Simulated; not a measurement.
## Pt/BeO/Pt: current against voltage

Wanted: I(V) for Pt/BeO/Pt. Both electrodes are Pt fcc(111); the barrier is BeO wurtzite(0001) (whole bilayers). In the first transport cell, after relaxation, the nearest pair of electrode and barrier is Pt–O at 2.20 Å, along the normal, at the lower face and Pt–Be at 2.41 Å, along the normal, at the upper one. All share a net of side 2.71 Å, which strains the lower electrode by -3.5 % and the barrier by +0.0 %, against typed lattice constants near PBE's. The first steps treat the bulk electrodes alone.

Calculated with an electronic-structure code; PBE DFT, plane waves, PAW files, in the first sound run; inputs show where later runs differ.

**1. Starting point**

Symmetry: R-3m, No. 166, trigonal system. Conventional cell: a = 2.710 Å, b = 2.710 Å, c = 7.043 Å, α = 90.00°, β = 90.00°, γ = 120.00°. Pt has 12 Pt at 2.71 to 2.82 Å nearest.

**2. Layer spacing of the electrode**

The electrode is held to the junction's net and relaxed along the normal; its spacing is used for the ideal lead layers.

input.yaml

```yaml
crystal:
  lattice:
    - [2.71, 0.0, 0.0]
    - [-1.355, 2.3469288443, 0.0]
    - [0.0, 0.0, 7.0429288582]
  atoms:
    - { symbol: Pt, position: [0.0, 0.0, 0.0] }
    - { symbol: Pt, position: [0.3333333333, 0.6666666667, 0.3333333333] }
    - { symbol: Pt, position: [0.6666666667, 0.3333333333, 0.6666666667] }
kpoints:
  mp_grid: { grid: [18, 18, 4] }
scf:
  occupations: { method: fermi_dirac, width: 0.1 }
  max_iter: 150
hamiltonian:
  xc: pbe
relax:
  f_tol: 0.01
  max_steps: 40
  cell: { fix: [a, b, angles] }
```

Started as:

```bash
$ dft run input.yaml --threads 4 --pin off --max-ram 16384MiB --backend cpu --events-out ev --progress --plain --runs-dir out
```

Numbers of over 12 decimals in the logs are rounded to 6 here.

Log:

```text
Engine: dft, aarch64-unknown-linux-gnu
Pseudopotentials: kind: paw
Pseudopotential: Pt, paw, valence charge 18, recommended cutoff 420 eV (normal), Pt.paw
Functional definition: PBE
  parameter kappa = 0.804
  parameter beta = 0.066725
  exchange = pbe_x(kappa = kappa, mu = beta*pi^2/3)
  correlation = pbe_c(beta = beta)
Crystal: 3 atoms, lattice volume = 44.794 Å³
Basis set: ecut = 420 eV, 881 PW (Γ), exchange–correlation on 40×40×96 points (8 copies of the dense FFT grid, shifted against one another)
Bands: 33, of which v1, the nominal top of the filled ones, is band 27 counted from 1 (26 counted from 0)
Symmetry: 36 space group operations
Space group: R-3m (ITA 166), of the structure as read, at distance tolerance 3.6e-5 Å
k-points: 138 of 1296
Non-local potential: Pt, projectors of the file, l = 0: 3, l = 1: 2, l = 2: 2, l = 3: 1
PAW form: soft (Blöchl's): semilocal exchange-correlation on the pseudo side does not see the compensation charge
PAW one-centre angular grid: Pt, 590 points (default); XC on 64 Gauss nodes
Initial density: superposition of atomic densities (neutral atoms: chi_scale 0, normalization atom), corrected by the library's trained network
Initial wavefunctions: pseudopotential atomic-orbital guess
Functional: x = pbe(κ = 0.804, μ = 0.219515), c = pbe(β = 0.066725)
SCF iter   1: F=—  HF=-37568.981381 eV  |F-HF|=—  |Δ(HF+E_count)|=         —  Δρ=3.88e-3  dr2=1.82e-3  ethr=1.77e-3  ⟨swp⟩=5.2  Hψ=16186  notcnv=0
preconditioner: auto → Kerker (q_TF=auto, 2.815 Å⁻¹)  [metal: Δε(μ)=0.001 eV  Ē_g=9.647 eV  σ=0.100 eV  W_gap=0.00  n_scr=12 (ndim 8)  ℏωp=30.4 eV  f_vac=0.000  D(μ)=4.61/eV (n_scr^D=50)]
SCF iter   2: F=—  HF=-37568.984508 eV  |F-HF|=—  |Δ(HF+E_count)|=   3.13e-3  Δρ=2.00e-3  dr2=4.59e-4  ethr=3.38e-6  ⟨swp⟩=3.0  Hψ=10196  notcnv=0
SCF iter   3: F=—  HF=-37568.984979 eV  |F-HF|=—  |Δ(HF+E_count)|=   4.72e-4  Δρ=2.55e-4  dr2=8.11e-6  ethr=8.50e-7  ⟨swp⟩=2.2  Hψ=6865  notcnv=0
SCF iter   4: F=—  HF=-37568.984953 eV  |F-HF|=—  |Δ(HF+E_count)|=   2.66e-5  Δρ=3.56e-5  dr2=3.23e-7  ethr=1.50e-8  ⟨swp⟩=2.2  Hψ=6856  notcnv=0
iter 5 did not close the SCF: its close was put off for the readings that it lacked (scf_convergence_deferred on its scf_iter line)
SCF iter   5: F=-37568.984953 eV  HF=-37568.984953 eV  |F-HF|=9.60e-9  |Δ(HF+E_count)|=   5.36e-8  Δρ=9.50e-6  dr2=3.85e-8  ethr=5.99e-10  ⟨swp⟩=2.3  Hψ=7079  notcnv=0
SCF iter   6: F=-37568.984953 eV  HF=-37568.984953 eV  |F-HF|=2.62e-10  |Δ(HF+E_count)|=   2.36e-9  Δρ=2.74e-6  dr2=2.22e-9  ethr=7.13e-11  ⟨swp⟩=1.9  Hψ=14291  notcnv=0
SCF 1 converged in 6 iterations: F = -37568.984953 eV  dr2 = 2.22e-9
  greatest PAW one-centre occupation: 1.000 electrons in one spin orbital (limit 2), on the Pt atom at site 2 (counted from 0), in its partial waves of l = 0
relax step   1: F+E_penalty+E_count = -37568.98495291 eV  Δ(F+E_penalty+E_count) = +0.000e0 eV  max|allowed force component| = 7.026e-28 eV/Å  Δτ_max = 0.0000 Å  P = +14.535 GPa  Ω = 44.794 Å³  fix = [a, b, alpha, beta, gamma]  reactions: a +18.357, b +18.357 GPa  (6 SCF iters, dr2 threshold 1.00e-7 eV, accepted)
Crystal: 3 atoms, lattice volume = 46.424 Å³
Basis set: ecut = 420 eV, 907 PW (Γ), exchange–correlation on 40×40×96 points (8 copies of the dense FFT grid, shifted against one another)
Initial density: handed on by an earlier stage of this run
Initial wavefunctions: those handed on with the density
iter 1 solved again at ethr=1.72e-5 eV; its pass at ethr=3.10e-3 eV (dr2=9.28e-3 eV) is discarded
SCF iter   1: F=—  HF=-37568.992303 eV  |F-HF|=—  |Δ(HF+E_count)|=         —  Δρ=6.97e-3  dr2=8.19e-3  ethr=1.72e-5  ⟨swp⟩=2.0  Hψ=22527  notcnv=0
preconditioner: auto → Kerker (q_TF=auto, 2.798 Å⁻¹)  [metal: Δε(μ)=0.010 eV  Ē_g=9.312 eV  σ=0.100 eV  W_gap=0.02  n_scr=12 (ndim 8)  ℏωp=29.9 eV  f_vac=0.000  D(μ)=4.46/eV (n_scr^D=50)]
SCF iter   2: F=—  HF=-37568.991041 eV  |F-HF|=—  |Δ(HF+E_count)|=   1.26e-3  Δρ=3.52e-3  dr2=2.16e-3  ethr=1.52e-5  ⟨swp⟩=1.0  Hψ=4554  notcnv=0
SCF iter   3: F=—  HF=-37568.990713 eV  |F-HF|=—  |Δ(HF+E_count)|=   3.28e-4  Δρ=4.71e-4  dr2=6.13e-5  ethr=4.00e-6  ⟨swp⟩=2.5  Hψ=6915  notcnv=0
SCF iter   4: F=—  HF=-37568.990721 eV  |F-HF|=—  |Δ(HF+E_count)|=   7.93e-6  Δρ=8.02e-5  dr2=1.49e-6  ethr=1.14e-7  ⟨swp⟩=2.5  Hψ=6869  notcnv=0
iter 5 did not close the SCF: its close was put off for the readings that it lacked (scf_convergence_deferred on its scf_iter line)
SCF iter   5: F=-37568.990721 eV  HF=-37568.990721 eV  |F-HF|=9.78e-9  |Δ(HF+E_count)|=   2.20e-7  Δρ=2.11e-5  dr2=1.76e-7  ethr=2.76e-9  ⟨swp⟩=1.8  Hψ=6212  notcnv=0
SCF iter   6: F=-37568.990721 eV  HF=-37568.990721 eV  |F-HF|=6.62e-10  |Δ(HF+E_count)|=   1.12e-8  Δρ=4.96e-6  dr2=7.77e-9  ethr=3.26e-10  ⟨swp⟩=2.0  Hψ=15069  notcnv=0
SCF 2 converged in 6 iterations: F = -37568.990721 eV  dr2 = 7.77e-9
relax step   2: F+E_penalty+E_count = -37568.99072074 eV  Δ(F+E_penalty+E_count) = -5.768e-3 eV  max|allowed force component| = 2.015e-26 eV/Å  Δτ_max = 0.0000 Å  P = +5.725 GPa  Ω = 46.424 Å³  energy of the carried Pulay correction = -7.281e-4 eV  fix = [a, b, alpha, beta, gamma]  reactions: a +11.035, b +11.035 GPa  (6 SCF iters, dr2 threshold 3.00e-7 eV, accepted)
Crystal: 3 atoms, lattice volume = 45.747 Å³
Basis set: ecut = 420 eV, 883 PW (Γ), exchange–correlation on 40×40×96 points (8 copies of the dense FFT grid, shifted against one another)
iter 1 solved again at ethr=3.77e-6 eV; its pass at ethr=3.10e-3 eV (dr2=2.04e-3 eV) is discarded
SCF iter   1: F=—  HF=-37569.002982 eV  |F-HF|=—  |Δ(HF+E_count)|=         —  Δρ=2.77e-3  dr2=1.32e-3  ethr=3.77e-6  ⟨swp⟩=2.0  Hψ=22192  notcnv=0
preconditioner: auto → Kerker (q_TF=auto, 2.805 Å⁻¹)  [metal: Δε(μ)=0.008 eV  Ē_g=9.434 eV  σ=0.100 eV  W_gap=0.02  n_scr=12 (ndim 8)  ℏωp=30.1 eV  f_vac=0.000  D(μ)=4.58/eV (n_scr^D=50)]
SCF iter   2: F=—  HF=-37569.002781 eV  |F-HF|=—  |Δ(HF+E_count)|=   2.01e-4  Δρ=1.41e-3  dr2=3.52e-4  ethr=2.45e-6  ⟨swp⟩=1.0  Hψ=4554  notcnv=0
SCF iter   3: F=—  HF=-37569.002727 eV  |F-HF|=—  |Δ(HF+E_count)|=   5.37e-5  Δρ=1.86e-4  dr2=9.50e-6  ethr=6.52e-7  ⟨swp⟩=2.7  Hψ=7072  notcnv=0
SCF iter   4: F=—  HF=-37569.002703 eV  |F-HF|=—  |Δ(HF+E_count)|=   2.38e-5  Δρ=2.95e-5  dr2=2.25e-7  ethr=1.76e-8  ⟨swp⟩=2.4  Hψ=6498  notcnv=0
iter 5 did not close the SCF: its close was put off for the readings that it lacked (scf_convergence_deferred on its scf_iter line)
SCF iter   5: F=-37569.002703 eV  HF=-37569.002703 eV  |F-HF|=1.33e-9  |Δ(HF+E_count)|=   3.39e-8  Δρ=7.90e-6  dr2=2.33e-8  ethr=4.17e-10  ⟨swp⟩=1.9  Hψ=6423  notcnv=0
SCF iter   6: F=-37569.002703 eV  HF=-37569.002703 eV  |F-HF|=2.91e-11  |Δ(HF+E_count)|=   1.46e-9  Δρ=1.78e-6  dr2=9.44e-10  ethr=4.31e-11  ⟨swp⟩=1.7  Hψ=12204  notcnv=0
SCF 3 converged in 6 iterations: F = -37569.002703 eV  dr2 = 9.44e-10
relax step   3: F+E_penalty+E_count = -37569.00270343 eV  Δ(F+E_penalty+E_count) = -1.198e-2 eV  max|allowed force component| = 2.963e-26 eV/Å  Δτ_max = 0.0000 Å  P = +9.050 GPa  Ω = 45.747 Å³  energy of the carried Pulay correction = -4.296e-4 eV  fix = [a, b, alpha, beta, gamma]  reactions: a +13.836, b +13.836 GPa  (6 SCF iters, dr2 threshold 3.00e-7 eV, accepted)
[...]
relax step   4: F+E_penalty+E_count = -37569.00285858 eV  Δ(F+E_penalty+E_count) = -1.552e-4 eV  max|allowed force component| = 3.366e-28 eV/Å  Δτ_max = 0.0000 Å  P = +9.476 GPa  Ω = 45.667 Å³  energy of the carried Pulay correction = -3.938e-4 eV  fix = [a, b, alpha, beta, gamma]  reactions: a +14.190, b +14.190 GPa  (6 SCF iters, dr2 threshold 3.00e-7 eV, accepted)
Initial wavefunctions: pseudopotential atomic-orbital guess (no wavefunctions were taken with the density)
iter 1 solved again at ethr=1.37e-8 eV; its pass at ethr=3.10e-3 eV (dr2=7.40e-6 eV) is discarded
SCF iter   1: F=—  HF=-37569.003234 eV  |F-HF|=—  |Δ(HF+E_count)|=         —  Δρ=7.18e-5  dr2=2.47e-7  ethr=1.37e-8  ⟨swp⟩=3.7  Hψ=28693  notcnv=0
SCF iter   2: F=—  HF=-37569.003215 eV  |F-HF|=—  |Δ(HF+E_count)|=   1.90e-5  Δρ=3.67e-5  dr2=6.01e-8  ethr=4.58e-10  ⟨swp⟩=1.9  Hψ=7267  notcnv=0
SCF iter   3: F=—  HF=-37569.003215 eV  |F-HF|=—  |Δ(HF+E_count)|=   6.62e-7  Δρ=2.27e-6  dr2=4.38e-10  ethr=1.11e-10  ⟨swp⟩=3.0  Hψ=8342  notcnv=0
iter 4 did not close the SCF: its close was put off for the readings that it lacked (scf_convergence_deferred on its scf_iter line)
SCF iter   4: F=-37569.003215 eV  HF=-37569.003215 eV  |F-HF|=1.46e-11  |Δ(HF+E_count)|=   1.34e-9  Δρ=2.13e-7  dr2=8.56e-12  ethr=1.00e-12  ⟨swp⟩=2.3  Hψ=6973  notcnv=0
iter 5 did not close the SCF: its close was put off for the readings that it lacked (scf_convergence_deferred on its scf_iter line)
SCF iter   5: F=-37569.003215 eV  HF=-37569.003215 eV  |F-HF|=1.46e-11  |Δ(HF+E_count)|=  2.91e-11  Δρ=5.19e-8  dr2=6.23e-13  ethr=1.00e-12  ⟨swp⟩=1.0  Hψ=4554  notcnv=0
iter 6 did not close the SCF: its close was put off for the readings that it lacked (scf_convergence_deferred on its scf_iter line)
SCF iter   6: F=-37569.003215 eV  HF=-37569.003215 eV  |F-HF|=7.28e-12  |Δ(HF+E_count)|=  1.46e-11  Δρ=7.88e-9  dr2=1.31e-14  ethr=1.00e-12  ⟨swp⟩=1.0  Hψ=4554  notcnv=0
iter 7 did not close the SCF: its close was put off for the readings that it lacked (scf_convergence_deferred on its scf_iter line)
SCF iter   7: F=-37569.003215 eV  HF=-37569.003215 eV  |F-HF|=0.00e0  |Δ(HF+E_count)|=    0.00e0  Δρ=1.79e-9  dr2=9.72e-16  ethr=1.00e-12  ⟨swp⟩=1.0  Hψ=4554  notcnv=0
SCF iter   8: F=-37569.003215 eV  HF=-37569.003215 eV  |F-HF|=7.28e-12  |Δ(HF+E_count)|=  7.28e-12  Δρ=3.96e-10  dr2=4.70e-17  ethr=1.00e-12  ⟨swp⟩=1.6  Hψ=10278  notcnv=0
SCF 5 converged in 8 iterations: F = -37569.003215 eV  dr2 = 4.70e-17
relax step   5: F+E_penalty+E_count = -37569.00321538 eV  Δ(F+E_penalty+E_count) = -3.568e-4 eV  max|allowed force component| = 1.367e-29 eV/Å  Δτ_max = 0.0000 Å  P = +9.469 GPa  Ω = 45.667 Å³  fix = [a, b, alpha, beta, gamma]  reactions: a +14.185, b +14.185 GPa  stress off target by 3.65e-2 GPa on what of the cell is left free  SCF on the basis re-selected at this cell (its energy is not comparable with the rows above)  (8 SCF iters)
basis re-selected at this cell: Δ(F+E_penalty+E_count) = -3.568e-4 eV, ΔP = -0.007 GPa vs the last step (what re-selecting the basis moved, of the pressure what is left beyond the Pulay correction that the steps carried, after the strain that the cell walked since its last selection, with what the two solves' SCF thresholds leave and, on support functions, any second-order correction that the steps lacked; it is no m [...]
SCF converged after 8 iterations
Free energy (F): -37569.003215 eV
Harris-Foulkes:  -37569.003215 eV  (|F-HF|=7.28e-12)
Internal energy: -37568.855731 eV  (E = F + TS)
E sigma→0 (E₀):  -37568.929473 eV
Entropy (-TS):   -0.147484 eV (-49.161 meV/atom)
Fermi energy:    23.103980 eV
--- Per-component energies (eV) ---
  E_band       = -398.792082
  E_kinetic    = 1914.920232
  E_local      = -4435.450231  (includes V_loc(G=0)·N_el)
  E_nonlocal   = 599.431391
  E_hartree    = 1648.805781
  E_xc         = -786.281013
  E_vxc        = -909.809192  (∫ρ·V_xc dr)
  E_paw        = -28362.067056  (= ΣΔE_a)
  E_vpaw       = -865.496414  (= ΣTr[D̂ρ^β])
  E_aug_tail   = 0.000571  (compensation charges beyond the density's cutoff)
  E_ewald      = -8148.215405
  E_smearing   = -0.147484  (= −TS)
  E_closure    = -0.000000  (closes the sum)
  Σ components = -37569.003215   (vs F -37569.003215, Δ=0.00e0)
--- Forces (eV/Å), atoms counted from 1 ---
  atom   1  Pt     0.00000000     0.00000000    -0.00000000
  atom   2  Pt    -0.00000000     0.00000000     0.00000000
  atom   3  Pt     0.00000000    -0.00000000    -0.00000000
  max |Σ_I F_I| component: 2.95e-29 eV/Å
--- Stress (GPa, compression-positive) ---
       14.184972       0.000000      -0.000000
        0.000000      14.184972       0.000000
       -0.000000       0.000000       0.036541
  P = ⅓ Tr σ = 9.4688 GPa (94.688 kbar)
--- Relaxed structure (4 steps of the walk, 4 accepted, 1 SCFs on fresh bases) ---
  F+E_penalty+E_count = -37569.00321538 eV   max|allowed force component| = 1.367e-29 eV/Å   (the final SCF, on the basis selected at the relaxed cell)
  cell:  # Å, volume = 45.6666 Å³
    - [2.710000, 0, 0]
    - [-1.355000, 2.346929, 0]
    - [0, 0, 7.180079]
  atoms:
    - { symbol: Pt, position: [0, 0, 0] }
    - { symbol: Pt, position: [0.333333, 0.666667, 0.333333] }
    - { symbol: Pt, position: [0.666667, 0.333333, 0.666667] }
```

Run time: 10 s. Hardware: 4 threads of Arm Neoverse V1, shared host; peak memory 0.45 GiB.

Relaxation path:

```tsv
step	energy less that of the first step (eV)	largest force component (eV/Å)	pressure (GPa)	volume (Å³)
1	0.0000	0.0000	14.53	44.79
2	-0.0058	0.0000	5.73	46.42
3	-0.0177	0.0000	9.05	45.75
4	-0.0179	0.0000	9.48	45.67
5*	-0.0183	0.0000	9.47	45.67
```

Relaxation steps marked * repeat the geometry before them on a plane-wave basis chosen anew for their cell, so energy and pressure can jump there.

Forces are held to the 36 operations that the run works with; a distortion that breaks them can't arise in this run.

```tsv
conventional cell, symmetrised	before	after	change
a (Å)	2.710	2.710	+0.0 %
b (Å)	2.710	2.710	+0.0 %
c (Å)	7.043	7.180	+1.9 %
volume (Å³/atom)	14.93	15.22	+1.9 %
```

The relaxed structure:

```cif
data_structure
_symmetry_space_group_name_H-M 'P 1'
_symmetry_Int_Tables_number 1
_cell_length_a 2.7100
_cell_length_b 2.7100
_cell_length_c 7.1801
_cell_angle_alpha 90.000
_cell_angle_beta 90.000
_cell_angle_gamma 120.000
_cell_volume 45.67
loop_
_atom_site_label
_atom_site_type_symbol
_atom_site_fract_x
_atom_site_fract_y
_atom_site_fract_z
_atom_site_occupancy
Pt1 Pt 0.00000 0.00000 0.00000 1
Pt2 Pt 0.33333 0.66667 0.33333 1
Pt3 Pt 0.66667 0.33333 0.66667 1
```

This step gave:

```
free energy  : -37569.0032 eV
Fermi energy : 23.10 eV
pressure     : 9.469 GPa
```

(Continued in part 2 of 5.)

[Logs are printed without paths, hosts, clocks, repeated set-up lines and the standing remarks that a program may print on its own settings, such as how far it seeks lower states.]

[Hosts, paths, dates, database ids (printed as entryN), source tags and the programs' standing remarks are cut or masked in the printed files.]
